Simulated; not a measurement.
# ZrSe2 (1T monolayer): the gap up the ladder of methods, part 2 of 2

What gap does each level of theory give for ZrSe2 (1T monolayer), and in what time?

Density functionals, hybrids and G0W0, plane waves, PAW. Known limits of the many-body steps: finite bands, screening cutoff and k mesh; no spin-orbit coupling in G0W0.

So far. Step 4 (HSE06 on the 6×6×1 mesh): Over mesh and listed points the gap is 0.934 eV, from k = Γ to k = (0.500, 0.000, 0.000). The least direct gap found is 1.814 eV, at k = Γ. HSE06 against PBEsol: 0.934 − 0.236 = +0.698 eV. The runs also differ in occupations, so how much of this comes from the functional alone is not known. Step 5 (G0W0@PBEsol, 6×6×1 mesh, 518 empty bands, screening to …): Over 6 of 7 irreducible mesh points the G0W0 gap is 1.005 eV, from k = Γ to k = (0.000, -0.500, 0.000).

In doubt: masses and optical values from hybrid runs of this build are listed as unsure, which bears on the screening that GW takes from such a start.

**6. G0W0@HSE06, 6×6×1 mesh, 241 empty bands, screening to 45 eV, PAW set soft_1 files**

This step: G0W0 on HSE06, plane waves, PAW; PAW set soft_1.

Input file input.yaml:

```yaml
crystal:
  lattice:
    - [3.7111983336, 0.0, 0.0]
    - [-1.8555991668, 3.2139920354, 0.0]
    - [0.0, 0.0, 29.5]
  atoms:
    - { symbol: Zr, position: [0.0, 0.0, 0.5] }
    - { symbol: Se, position: [0.3333333333, 0.6666666667, 0.55371567] }
    - { symbol: Se, position: [0.6666666667, 0.3333333333, 0.44628433] }
  periodic: [true, true, false]
kpoints:
  mp_grid: { grid: [6, 6, 1] }
hamiltonian:
  xc: hse06
  pseudopotentials: { kind: paw, paw: { folder: soft_1 } }
scf:
  occupations: { method: fixed }
gw:
  n_empty_bands: 241
  ecut_chi: 45
  qp_bands: [v2, c2]
  qp_kpoints: band_edges
  screening: { model: contour_deformation }
```

Launch:

```console
> dft run input.yaml --threads 8 --pin off --max-ram 17510MiB --backend cpu --events-out ev --progress --plain --runs-dir out
```

Numbers of over 12 decimals in the logs are rounded to 6 here.

The log of the run:

```text
[...]
Crystal: 3 atoms, lattice volume = 351.869 Å³
Basis set: ecut = 420 eV, 6867 PW (Γ)
Bands: 27, of which v1, the nominal top of the filled ones, is band 22 counted from 1 (21 counted from 0)
Symmetry: 12 space group operations
[...]
k-points: 7 of 36
[...]
SCF iter   8: F=-15126.035610 eV  HF=-15126.035611 eV  |F-HF|=1.56e-6  |Δ(HF+E_count)|=   3.63e-6  Δρ=1.78e-5  dr2=1.59e-6  ethr=2.86e-8  ⟨swp⟩=3.1  Hψ=453  notcnv=0  defer=1
[...]
1    23     -4.2455    -9.9463    -4.0475   -14.5739  0.7389    -3.6521    -3.6654  root
     1    24     -3.2933   -10.6767    -4.3663   -15.6398  0.7225    -2.6814    -2.6964  root
[...]
5    21     -8.3976   -17.1627     2.1170   -15.1222  0.7183    -8.3213    -8.3209  root
     5    22     -7.7931   -17.2924     2.1356   -15.2084  0.7284    -7.7416    -7.7415  root
     5    23     -4.0336    -9.9925    -3.9313   -14.4847  0.7357    -3.4599    -3.4727  root
     5    24     -2.7008   -10.1407    -4.6993   -15.3995  0.7161    -2.1270    -2.1412  root
[key lines of the parts left out:]
Free energy (F): -15131.664740 eV
Fermi energy:    -5.964818 eV
```

Run time: 3.1 min. Hardware: 8 threads of Arm Neoverse V1, shared host; peak memory 8.4 GiB; 23 min of CPU time.

Numbers from this step:

- bands summed: 263
- plane waves in the screening matrix: 225
- G0W0 gap over the corrected points: 1.363 eV
- k of the valence top: 0, 0, 0
- k of the conduction bottom: 0, -0.5, 0
- starting gap on the mesh: 0.9343 eV
- Z at the valence top: 0.7540
- Z at the conduction bottom: 0.7468
- least direct G0W0 gap over the corrected points: 2.291 eV

Over 6 of 7 irreducible mesh points the G0W0 gap is 1.363 eV, from k = Γ to k = (0.000, -0.500, 0.000). The HSE06 gap of this run on the mesh is 0.934 eV. The two states that bound the G0W0 gap lie that far apart at the start, so the correction of the gap is 1.363 − 0.934 = +0.429 eV. G0W0@HSE06 against G0W0@PBEsol with 540 bands: 1.363 − 1.005 = +0.358 eV. The runs also differ in empty bands (518 and 241) and screening cutoff (eV) (75.0 and 45), so how much of this comes from the start alone is not known.

**7. Gap and time by level**

Each gap is the least one over the points named; times are wall times on shared hosts, not benchmarks. A G0W0 time includes the run's own self-consistent start. Runs with listed points see these and the mesh alone, so an edge that moves elsewhere is missed. Rows marked * are further runs, not shown as steps, whose inputs differ from the G0W0 step on the same start in the columns given; solver thresholds can differ too. Symmetry makes (0.500, 0.000, 0.000) and (0.000, -0.500, 0.000) one point.

```csv
level,mesh,"files, cutoff","bands summed, screening",points,gap (eV),valence top,conduction bottom,least direct gap (eV),time
PBEsol,6×6×1,"soft_1 PAW, 420 eV",-,mesh and path,0.236,Γ,"(0.500, 0.000, 0.000)",1.022,2.1 s
PBEsol+SOC,6×6×1,"soft_1 PAW, 420 eV",-,mesh and listed points,0.083,Γ,"(0.500, 0.000, 0.000)",0.863,7.5 s
HSE06,6×6×1,"soft_1 PAW, 420 eV",-,mesh and listed points,0.934,Γ,"(0.500, 0.000, 0.000)",1.814,40 s
G0W0@PBEsol*,6×6×1,"soft_1 PAW, 420 eV","231, 41 eV",6 of 7 irreducible mesh points,0.907,Γ,"(0.000, -0.500, 0.000)",1.817,30 s
G0W0@PBEsol,6×6×1,"soft_1 PAW, 420 eV","540, 75 eV",6 of 7 irreducible mesh points,1.005,Γ,"(0.000, -0.500, 0.000)",1.905,2.5 min
G0W0@HSE06,6×6×1,"soft_1 PAW, 420 eV","263, 45 eV",6 of 7 irreducible mesh points,1.363,Γ,"(0.000, -0.500, 0.000)",2.291,3.1 min
```

**8. Outcome**

* PBEsol, over mesh and path: 0.236 eV
* PBEsol+SOC, over mesh and listed points: 0.083 eV
* HSE06, over mesh and listed points: 0.934 eV
* G0W0@PBEsol (540 bands, 6×6×1), over 6 of 7 irreducible mesh points: 1.005 eV
* G0W0@HSE06, over 6 of 7 irreducible mesh points: 1.363 eV
* known limits: finite bands, screening cutoff and k mesh; no spin-orbit coupling in G0W0

What this shows: The rows run from 0.083 eV (PBEsol+SOC) to 1.363 eV (G0W0@HSE06). They differ in bands and screening cutoff of G0W0 and the points over which the gap was sought as well as in level, so only pairs that share these are like for like. PBEsol+SOC against PBEsol: 0.083 − 0.236 = −0.153 eV, with the same mesh, set of files (read in its fully relativistic form for the spin-orbit run) and cutoff, and both edges at the same k points. The spin-orbit run sees mesh and listed points alone, so its gap is an upper bound: the coupling can move an edge off these points, and the change over the zone, its sign included where it is small, is not known. The order of the bands was not checked, so with a gap cut this far they may have crossed. G0W0@PBEsol (540 bands, 6×6×1) moves the gap of its own start on the mesh by 1.005 − 0.236 = +0.769 eV, between the same two levels. Both edges that PBEsol shows over mesh and path lie at k points where levels were corrected. Levels at other points were not corrected, so a lower G0W0 gap elsewhere in the zone is not ruled out. G0W0@HSE06 moves the gap of its own start on the mesh by 1.363 − 0.934 = +0.429 eV, between the same two levels. Both edges that HSE06 shows over mesh and listed points lie at k points where levels were corrected. Levels at other points were not corrected, so a lower G0W0 gap elsewhere in the zone is not ruled out. What spin-orbit coupling does to the G0W0 levels was not computed, so no sum with the G0W0 gap is formed. For G0W0@PBEsol: from 231 bands and 41 eV to 540 bands and 75 eV the gap moves by 1.005 − 0.907 = +0.098 eV; bands and screening cutoff rise together, so their parts are not told apart. Two runs can't test a law of convergence, so the limit is not known. The other G0W0 rows are shown at one basis each (263 bands), so their distance from the limit is not known here. The G0W0 runs are scalar-relativistic. No pair of G0W0 runs that differ in the mesh alone is shown (6×6×1 is a supercell whose nearest images lie 22 Å apart), so the error from the mesh is not known here. G0W0 is shown with one set of atomic data (soft_1 PAW), so the error from the files is not known here.

[Paths, hosts, dates, memory and timing lines, banners, echoed tables and standing remarks are left out of the program output.]

[Logs are printed without paths, hosts, clocks, repeated set-up lines and the standing remarks that a program may print on its own settings, such as how far it seeks lower states.]

[Runs of the session that timed out or met a known fault of the program may be left out.]

[Cells called generated may have been cut or substituted from an entry of the Crystallography Open Database or the Materials Project.]

[Hosts, paths, dates, database ids (printed as entryN), source tags and the programs' standing remarks are cut or masked in the printed files.]
